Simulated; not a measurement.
## Simulated STM of Cu(111)-(2x2)-Pb, top site

Wanted: filled- and empty-state images of Cu(111)-(2x2)-Pb, top site.

Calculated with an electronic-structure code; plane-wave DFT, PBE, built-in PAW, in the first sound run; inputs show where later runs differ.

Report form: the programs' logs are mostly left out.

### Step 1. Set-up

The cell holds 17 atoms: 16 Cu and 1 Pb. Its edges and angles: a = 5.105 Å, b = 5.105 Å, c = 26.088 Å, α = 90.0°, β = 90.0°, γ = 60.0°. Vacuum lies along c.

### Step 2. Relaxation

The structure is relaxed first, because levels and dipoles at a surface follow the positions of the outer atoms.

File input.yaml:

```yaml
crystal:
  lattice:
    - [5.1053109602, 0.0, 0.0]
    - [2.5526554801, 4.4213289857, 0.0]
    - [0.0, 0.0, 26.0877582649]
  atoms:
    - { symbol: Cu, position: [0.0, 0.0, 0.3258233196] }
    - { symbol: Cu, position: [0.0, 0.5, 0.3258233196] }
    - { symbol: Cu, position: [0.5, 0.0, 0.3258233196] }
    - { symbol: Cu, position: [0.5, 0.5, 0.3258233196] }
    - { symbol: Cu, position: [0.16666667, 0.16666667, 0.405716519] }
    - { symbol: Cu, position: [0.16666667, 0.66666667, 0.405716519] }
    - { symbol: Cu, position: [0.66666667, 0.16666667, 0.405716519] }
    - { symbol: Cu, position: [0.66666667, 0.66666667, 0.405716519] }
    - { symbol: Cu, position: [0.33333333, 0.33333333, 0.4856097184] }
    - { symbol: Cu, position: [0.33333333, 0.83333333, 0.4856097184] }
    - { symbol: Cu, position: [0.83333333, 0.33333333, 0.4856097184] }
    - { symbol: Cu, position: [0.83333333, 0.83333333, 0.4856097184] }
    - { symbol: Cu, position: [0.0, 0.0, 0.5655029177] }
    - { symbol: Cu, position: [0.0, 0.5, 0.5655029177] }
    - { symbol: Cu, position: [0.5, 0.0, 0.5655029177] }
    - { symbol: Cu, position: [0.5, 0.5, 0.5655029177] }
    - { symbol: Pb, position: [0.0, 0.0, 0.6741766804] }
kpoints:
  mp_grid: { grid: [6, 6, 1] }
hamiltonian:
  xc: pbe
scf:
  occupations: { method: fermi_dirac, width: 0.1 }
  convergence: { dr2_threshold: 1.0e-08 }
efield:
  axis: 3
  dipole_correction: true
  ramp_position: 0.97
  ramp_width: 0.06
relax:
  f_tol: 0.015
  max_steps: 90
  constraints: [{ sites: [0, 1, 2, 3, 4, 5, 6, 7] }]
output:
  write_potential: true
  write_density: true
  volumetric_format: npy
```

Command:

```console
dft run input.yaml --threads 4 --pin off --max-ram 12288MiB --backend cpu --events-out ev --progress --plain --runs-dir out
```

It took 89 s on 4 threads of Intel Xeon 6975P-C (Granite Rapids), shared host; peak memory 2.6 GiB.

The steps of the relaxation:

```
step  energy less that of the first step (eV)  largest force component (eV/Å)
   1                                   0.0000                          1.3284
   2                                  -0.2521                          1.0258
   3                                  -0.4142                          0.5512
   4                                  -0.4641                          0.2619
   5                                  -0.4754                          0.0446
   6                                  -0.4764                          0.0144
```

Forces are held to the 6 operations that the run works with; a distortion that breaks them can't arise in this run.

The atoms that moved most (Å):

| atom | dx | dy | dz | length |
| --- | --- | --- | --- | --- |
| Pb17 | 0.000 | 0.000 | -0.519 | 0.519 |
| Cu13 | 0.000 | 0.000 | -0.200 | 0.200 |
| Cu16 | 0.005 | 0.003 | 0.143 | 0.143 |
| Cu15 | 0.000 | -0.005 | 0.143 | 0.143 |
| Cu14 | -0.005 | 0.003 | 0.143 | 0.143 |
| Cu9 | 0.000 | 0.000 | 0.072 | 0.072 |
| Cu11 | 0.000 | 0.027 | -0.018 | 0.033 |
| Cu10 | 0.024 | -0.014 | -0.018 | 0.033 |

The relaxed structure:

```cif
data_structure
_symmetry_space_group_name_H-M 'P 1'
_symmetry_Int_Tables_number 1
_cell_length_a 5.1053
_cell_length_b 5.1053
_cell_length_c 26.0878
_cell_angle_alpha 90.000
_cell_angle_beta 90.000
_cell_angle_gamma 60.000
_cell_volume 588.86
loop_
_atom_site_label
_atom_site_type_symbol
_atom_site_fract_x
_atom_site_fract_y
_atom_site_fract_z
_atom_site_occupancy
Cu1 Cu 0.00000 0.00000 0.32582 1
Cu2 Cu 0.00000 0.50000 0.32582 1
Cu3 Cu 0.50000 0.00000 0.32582 1
Cu4 Cu 0.50000 0.50000 0.32582 1
Cu5 Cu 0.16667 0.16667 0.40572 1
Cu6 Cu 0.16667 0.66667 0.40572 1
Cu7 Cu 0.66667 0.16667 0.40572 1
Cu8 Cu 0.66667 0.66667 0.40572 1
Cu9 Cu 0.33333 0.33333 0.48835 1
Cu10 Cu 0.33955 0.83022 0.48490 1
Cu11 Cu 0.83022 0.33955 0.48490 1
Cu12 Cu 0.83022 0.83022 0.48490 1
Cu13 Cu 0.00000 0.00000 0.55783 1
Cu14 Cu 0.99879 0.50061 0.57099 1
Cu15 Cu 0.50061 0.99879 0.57099 1
Cu16 Cu 0.50061 0.50061 0.57099 1
Pb17 Pb 0.00000 0.00000 0.65427 1
```

This step gave:

```yaml
energy_at_zero_smearing: -117905.4083 eV
work_function_upper_face: 3.775 eV
work_function_lower_face: 4.810 eV
dipole_along_the_normal: 0.1291 e·Å
step_between_the_vacuum_levels: -1.035 eV
```

The relaxation took 6 steps and lowered the energy by 0.48 eV; the largest force on the free atoms ends at 0.014 eV/Å.

The work function of the upper face is 3.78 eV.

### Step 3. Images and spectra

This step: plane-wave DFT, PBE, built-in PAW; Tersoff-Hamann images.

In the Tersoff-Hamann model the current follows the density of the states between the Fermi level and the bias, at the tip's place. That density is a faint tail, so the mesh is dense, empty bands are added and converged tightly, and narrow windows give the spectrum.

File input.yaml:

```yaml
crystal:
  lattice:
    - [5.1053109602, 0.0, 0.0]
    - [2.5526554801, 4.4213289857, 0.0]
    - [0.0, 0.0, 26.0877582649]
  atoms:
    - { symbol: Cu, position: [0.0, 0.0, 0.3258233196] }
    - { symbol: Cu, position: [0.0, 0.5, 0.3258233196] }
    - { symbol: Cu, position: [0.5, 0.0, 0.3258233196] }
    - { symbol: Cu, position: [0.5, 0.5, 0.3258233196] }
    - { symbol: Cu, position: [0.1666666667, 0.1666666667, 0.405716519] }
    - { symbol: Cu, position: [0.1666666667, 0.6666666667, 0.405716519] }
    - { symbol: Cu, position: [0.6666666667, 0.1666666667, 0.405716519] }
    - { symbol: Cu, position: [0.6666666667, 0.6666666667, 0.405716519] }
    - { symbol: Cu, position: [0.3333333333, 0.3333333333, 0.4883548155] }
    - { symbol: Cu, position: [0.3395528729, 0.8302235636, 0.4849014158] }
    - { symbol: Cu, position: [0.8302235636, 0.3395528729, 0.4849014158] }
    - { symbol: Cu, position: [0.8302235636, 0.8302235636, 0.4849014158] }
    - { symbol: Cu, position: [0.0, 0.0, 0.5578309861] }
    - { symbol: Cu, position: [-0.0012146969, 0.5006073484, 0.570992752] }
    - { symbol: Cu, position: [0.5006073484, -0.0012146969, 0.570992752] }
    - { symbol: Cu, position: [0.5006073484, 0.5006073484, 0.570992752] }
    - { symbol: Pb, position: [0.0, 0.0, 0.6542666357] }
kpoints:
  mp_grid: { grid: [12, 12, 1] }
hamiltonian:
  xc: pbe
scf:
  occupations: { method: fermi_dirac, width: 0.05 }
  convergence: { dr2_threshold: 1.0e-09 }
  n_extra_bands: 33
efield:
  axis: 3
  dipole_correction: true
  ramp_position: 0.97
  ramp_width: 0.06
output:
  band_densities:
    - { e_range: [-0.05, 0] }
    - { e_range: [-0.4, 0] }
    - { e_range: [-1.2, 0] }
    - { e_range: [0, 0.05] }
    - { e_range: [0, 0.4] }
    - { e_range: [0, 1.2] }
    - { e_range: [-2.0, -1.8] }
    - { e_range: [-1.8, -1.6] }
    - { e_range: [-1.6, -1.4] }
    - { e_range: [-1.4, -1.2] }
    - { e_range: [-1.2, -1.0] }
    - { e_range: [-1.0, -0.8] }
    - { e_range: [-0.8, -0.6] }
    - { e_range: [-0.6, -0.4] }
    - { e_range: [-0.4, -0.2] }
    - { e_range: [-0.2, 0.0] }
    - { e_range: [0.0, 0.2] }
    - { e_range: [0.2, 0.4] }
    - { e_range: [0.4, 0.6] }
    - { e_range: [0.6, 0.8] }
    - { e_range: [0.8, 1.0] }
    - { e_range: [1.0, 1.2] }
    - { e_range: [1.2, 1.4] }
    - { e_range: [1.4, 1.6] }
    - { e_range: [1.6, 1.8] }
    - { e_range: [1.8, 2.0] }
  band_residual_tolerance: 0.0001
  dos: { projected: true, e_range: [-5, 4] }
  write_potential: true
  write_density: true
  volumetric_format: npy
```

It took 60 s on 4 threads; peak memory 3.7 GiB; 3.9 min of CPU time.

Numbers from this step:

| Item | Value |
| --- | --- |
| energy at zero smearing | -117905.5431 eV |
| work function, upper face | 3.791 eV |
| work function, lower face | 4.835 eV |
| dipole along the normal | 0.1302 e·Å |
| decay constant at -0.05 V | 1.050 Å⁻¹ |
| decay constant at -0.4 V | 1.079 Å⁻¹ |
| decay constant at -1.2 V | 1.103 Å⁻¹ |
| decay constant at +0.05 V | 0.9405 Å⁻¹ |
| decay constant at +0.4 V | 0.9983 Å⁻¹ |
| decay constant at +1.2 V | 0.9782 Å⁻¹ |
| step between the vacuum levels | -1.044 eV |

Tip height over the top atom over a1 and a2. Constant current at the density 8.518e-07 e/Å^3, sample bias +0.05 V.

Values in Å, 12 rows by 16 columns, each cell a mean:
```
4.67 4.67 4.66 4.63 4.59 4.54 4.48 4.44 4.41 4.41 4.43 4.48 4.53 4.58 4.62 4.66
4.64 4.65 4.64 4.62 4.59 4.55 4.50 4.45 4.41 4.39 4.40 4.44 4.48 4.53 4.58 4.62
4.58 4.59 4.60 4.59 4.57 4.54 4.49 4.45 4.41 4.38 4.37 4.39 4.42 4.46 4.50 4.54
4.51 4.53 4.54 4.54 4.53 4.51 4.48 4.44 4.41 4.38 4.37 4.37 4.38 4.41 4.45 4.48
4.44 4.46 4.47 4.47 4.47 4.46 4.45 4.43 4.41 4.39 4.38 4.37 4.37 4.39 4.40 4.42
4.41 4.42 4.42 4.42 4.42 4.42 4.42 4.41 4.41 4.40 4.40 4.40 4.40 4.40 4.40 4.41
4.43 4.41 4.40 4.39 4.38 4.38 4.38 4.39 4.41 4.43 4.44 4.45 4.46 4.46 4.45 4.44
4.48 4.45 4.42 4.39 4.37 4.36 4.37 4.38 4.41 4.44 4.47 4.49 4.51 4.52 4.51 4.50
4.56 4.52 4.48 4.44 4.41 4.38 4.37 4.38 4.41 4.45 4.50 4.53 4.56 4.58 4.59 4.58
4.61 4.59 4.55 4.50 4.45 4.41 4.39 4.39 4.41 4.46 4.50 4.55 4.59 4.62 4.63 4.63
4.66 4.64 4.61 4.57 4.51 4.46 4.42 4.40 4.41 4.45 4.49 4.55 4.59 4.63 4.66 4.67
4.68 4.67 4.64 4.60 4.56 4.50 4.45 4.42 4.41 4.43 4.47 4.52 4.58 4.62 4.66 4.68
```
Columns: a1 from 0 to 0.944; rows upwards: a2 from 0 to 0.944.

Tip height over the top atom over a1 and a2. Constant current at the density 4.911e-06 e/Å^3, sample bias +0.4 V.

Values in Å, 12 rows by 16 columns, each cell a mean:
```
4.67 4.67 4.65 4.63 4.59 4.54 4.48 4.44 4.41 4.41 4.44 4.48 4.53 4.58 4.62 4.65
4.64 4.65 4.64 4.62 4.59 4.55 4.50 4.45 4.41 4.39 4.40 4.44 4.48 4.53 4.58 4.61
4.58 4.59 4.60 4.59 4.57 4.54 4.50 4.45 4.41 4.38 4.37 4.39 4.42 4.46 4.51 4.55
4.52 4.54 4.55 4.55 4.53 4.51 4.48 4.45 4.41 4.38 4.36 4.36 4.38 4.41 4.45 4.48
4.44 4.46 4.47 4.48 4.47 4.46 4.45 4.43 4.41 4.39 4.38 4.37 4.37 4.38 4.40 4.42
4.41 4.42 4.42 4.42 4.42 4.42 4.42 4.41 4.41 4.40 4.40 4.40 4.40 4.40 4.40 4.41
4.43 4.41 4.40 4.39 4.38 4.38 4.38 4.39 4.41 4.43 4.44 4.45 4.46 4.46 4.46 4.45
4.48 4.45 4.42 4.39 4.37 4.36 4.37 4.38 4.41 4.44 4.47 4.50 4.51 4.52 4.52 4.50
4.56 4.53 4.49 4.45 4.41 4.38 4.37 4.38 4.42 4.46 4.50 4.54 4.56 4.58 4.59 4.58
4.61 4.59 4.55 4.50 4.45 4.41 4.39 4.39 4.42 4.46 4.51 4.55 4.59 4.61 4.63 4.63
4.66 4.64 4.61 4.57 4.52 4.47 4.42 4.40 4.41 4.45 4.50 4.55 4.59 4.63 4.66 4.67
4.68 4.67 4.64 4.60 4.56 4.50 4.46 4.42 4.41 4.43 4.47 4.53 4.58 4.62 4.65 4.67
```
Columns: a1 from 0 to 0.944; rows upwards: a2 from 0 to 0.944.

Tip height over the top atom over a1 and a2. Constant current at the density 4.499e-05 e/Å^3, sample bias -0.05 V.

Ten even steps from '0' (2.71 Å) to '9' (3.27 Å):
```
999886542222456889
999887543212345788
888887543111134578
788876543100013456
667766543100001345
455655443100000134
344444432210000122
223333322211000112
222222222222111122
221111111222333332
322110011223444444
443210001234455555
654321001234566776
765432111234567888
887643211234678888
988754321234578899
998865422224568899
999876432223467899
```
Columns: a1 from 0 to 0.944; rows upwards: a2 from 0 to 0.944.

Tip height over the top atom over a1 and a2. Constant current at the density 1.571e-04 e/Å^3, sample bias -0.4 V.

Ten even steps from '_' (2.65 Å) to '@' (3.32 Å):
```
@@@@@@%%%%**++--::....::--++**%%%%@@
@@@@@@%%%%##++==::......::==++##%%%%
%%%%%%%%%%##**==--........--==**##%%
##%%%%%%##**++==--..______..--==++**
****####****++==--..________..--==++
==++++**++++==--::..__________..::--
----========----::....________....::
::::----------::::......______......
........::::........................
::........__........::::::------::::
--::....________....::----========--
==----....______....----==++++**++++
**++==--::________::--==++****####**
##**++==--::..__..::--==++**##%%%%%%
%%%%##**==--........--==**##%%%%%%%%
@@%%%%##++==--......--==++##%%%%@@@@
@@@@%%%%**++--::....::--++**%%%%@@@@
@@@@@@%%##**==--::..::--==**##%%@@@@
```
Columns: a1 from 0 to 0.944; rows upwards: a2 from 0 to 0.944.

Density over a1 and a2. Constant height 4.5 Å over the top atom, sample bias -0.05 V.

Ten even steps from '_' (1.59 × 1e-6 e/Å³) to '@' (2.72 × 1e-6 e/Å³):
```
@@@@@@%%**++--::........::--++**%%@@
%%@@%%%%##++==::....__....::==++##%%
##%%%%##**++==--....____....--==++**
****##****++==--....______....--==++
==++++++++==--::....________....::--
----======----::....__________....::
::::--------::::....____________....
....::::::::::......______________..
....................................
..........__........................
::......________......::::::----::::
--::::....______....::::----======--
==----::..________..::----==++++++++
**++==--::....__....::--==++****##**
##**++==--::........::--==++**##%%%%
%%%%##++==--::......::--==++##%%%%@@
@@@@%%**++--::........::--++**%%@@@@
@@@@%%##**==--::......::--==**##%%@@
```
Columns: a1 from 0 to 0.944; rows upwards: a2 from 0 to 0.944.

Local density of states 4 A over the top atom against energy, zero at the Fermi level; values in e/(Å³ eV):

| energy (eV) | mean over the cell | over Pb (atom 17) |
| --- | --- | --- |
| -1.90 | 6.6e-6 | 1.5e-5 |
| -1.70 | 5.2e-6 | 1.2e-5 |
| -1.50 | 3.3e-6 | 9.7e-6 |
| -1.30 | 5.6e-6 | 1.1e-5 |
| -1.10 | 1.2e-5 | 2.7e-5 |
| -0.90 | 2.4e-5 | 4.7e-5 |
| -0.70 | 2.1e-5 | 4.1e-5 |
| -0.50 | 3.0e-5 | 6.1e-5 |
| -0.30 | 3.3e-5 | 6.8e-5 |
| -0.10 | 6.0e-5 | 8.8e-5 |
| -0.03 | 1.1e-4 | 1.7e-4 |
| 0.03 | 4.4e-5 | 7.5e-5 |
| 0.10 | 3.8e-5 | 5.5e-5 |
| 0.30 | 2.9e-5 | 5.6e-5 |
| 0.50 | 1.1e-4 | 2.0e-4 |
| 0.70 | 3.4e-5 | 4.8e-5 |
| 0.90 | 8.5e-5 | 1.1e-4 |
| 1.10 | 7.4e-5 | 1.2e-4 |
| 1.30 | 1.5e-4 | 2.0e-4 |
| 1.50 | 1.1e-4 | 1.3e-4 |
| 1.70 | 1.9e-4 | 2.4e-4 |
| 1.90 | 3.8e-4 | 4.0e-4 |

States from 0 to 1.2 eV. Table of planar mean of the window's density by height over the top atom:

```csv
height over the top atom (Å),planar mean of the window's density (e/Å³)
1.50,0.00777
1.75,0.00513
2.00,0.00330
2.25,0.00209
2.50,0.00132
2.75,8.2e-4
3.00,5.1e-4
3.25,3.2e-4
3.50,2.0e-4
3.75,1.2e-4
4.00,7.4e-5
4.25,4.5e-5
4.50,2.8e-5
4.75,1.7e-5
5.00,1.0e-5
5.25,6.3e-6
5.50,3.8e-6
5.75,2.3e-6
6.00,1.4e-6
6.25,8.5e-7
6.50,5.2e-7
6.75,3.2e-7
7.00,1.9e-7
7.25,1.2e-7
```

Projected DOS per atom over height of the atomic layer and energy from the Fermi level. Layers: Cu4 Cu4 Cu4 Cu4 Pb from below.

Ten even steps from '_' (0.04 states/eV) to '@' (4.89 states/eV), each cell a mean:
```
__________
__________
________..
________..
__________
________..
________::
________::
________--
________::
________::
________..
..________
@@%%##**__
@@**##@@__
##++++##..
@@####%%__
==++++++__
--======__
::====--__
..--::..__
__::::..__
```
Columns: height of the atomic layer (Å) from 8.5 to 17.1; rows upwards: energy from the Fermi level (eV) from -4.97 to 3.92.

Band density in the ca plane at fractional y = 0.000, with atoms of Cu and Pb within 0.2 Å of it.

Values in units of 1e-2 Å⁻³, 8 rows by 16 columns, each cell a mean:
```
0.9 0.1 0.0 0.1 0.2 0.2 1.2 0.5 0.3 0.4 0.3 0.1 0.0 0.0 0.0 0.0
0.2 0.1 0.0 0.1 0.2 0.2 0.1 0.2 0.4 0.4 0.2 0.0 0.0 0.0 0.0 0.0
0.3 0.1 0.1 0.1 0.2 0.1 0.1 0.1 0.3 0.3 0.1 0.0 0.0 0.0 0.0 0.0
1.8 0.2 0.0 0.1 0.1 0.1 1.0 1.5 0.2 0.1 0.1 0.0 0.0 0.0 0.0 0.0
1.0 0.1 0.0 0.1 0.1 0.1 0.6 0.8 0.2 0.2 0.1 0.0 0.0 0.0 0.0 0.0
0.3 0.1 0.1 0.1 0.2 0.1 0.1 0.1 0.3 0.3 0.1 0.0 0.0 0.0 0.0 0.0
0.3 0.1 0.0 0.1 0.2 0.2 0.1 0.2 0.4 0.3 0.2 0.0 0.0 0.0 0.0 0.0
1.6 0.1 0.0 0.0 0.2 0.2 2.3 0.6 0.4 0.5 0.3 0.1 0.0 0.0 0.0 0.0
```
Columns run along c (16.0 Å, from fractional 0.31 to 0.92 of the cell), rows up along a (5.1 Å). Atoms in or near the plane, at fractional coordinates: Cu at (0.33, 0.00), Cu at (0.33, 0.50), Cu at (0.56, 0.00), Cu at (0.57, 0.50), Pb at (0.65, 0.00).

Band density in the ca plane at fractional y = 0.000, with atoms of Cu and Pb within 0.2 Å of it.

Ten steps, logarithmic in the rise over the least value, from '0' (0.00 Å⁻³) to '9' (0.38 Å⁻³), each cell a mean:
```
58731122222222222686333244333211000000000000
34321222222222222343333322233210000000000000
22222222222223222222233333333210000000000000
22222223222233222222223333322100000000000000
33221222222222222233222222221100000000000000
46521122222222222257422222111000000000000000
69841122222222222389732221110000000000000000
58731122222222222278622221111000000000000000
34321222222222222234322222211000000000000000
22222223222223222222223333321100000000000000
22222223222233222222233333332110000000000000
23322222222222222333233332333210000000000000
46521122222222222565333234233210000000000000
69831122222222222797333245423311000000000000
```
Columns run along c (16.0 Å, from fractional 0.31 to 0.92 of the cell), rows up along a (5.1 Å). Atoms in or near the plane, at fractional coordinates: Cu at (0.33, 0.00), Cu at (0.33, 0.50), Cu at (0.56, 0.00), Cu at (0.57, 0.50), Pb at (0.65, 0.00).

(Continued in part 2 of 2.)

[Logs are printed without paths, hosts, clocks, repeated set-up lines and the standing remarks that a program may print on its own settings, such as how far it seeks lower states.]

[Hosts, paths, dates, database ids (printed as entryN), source tags and the programs' standing remarks are cut or masked in the printed files.]
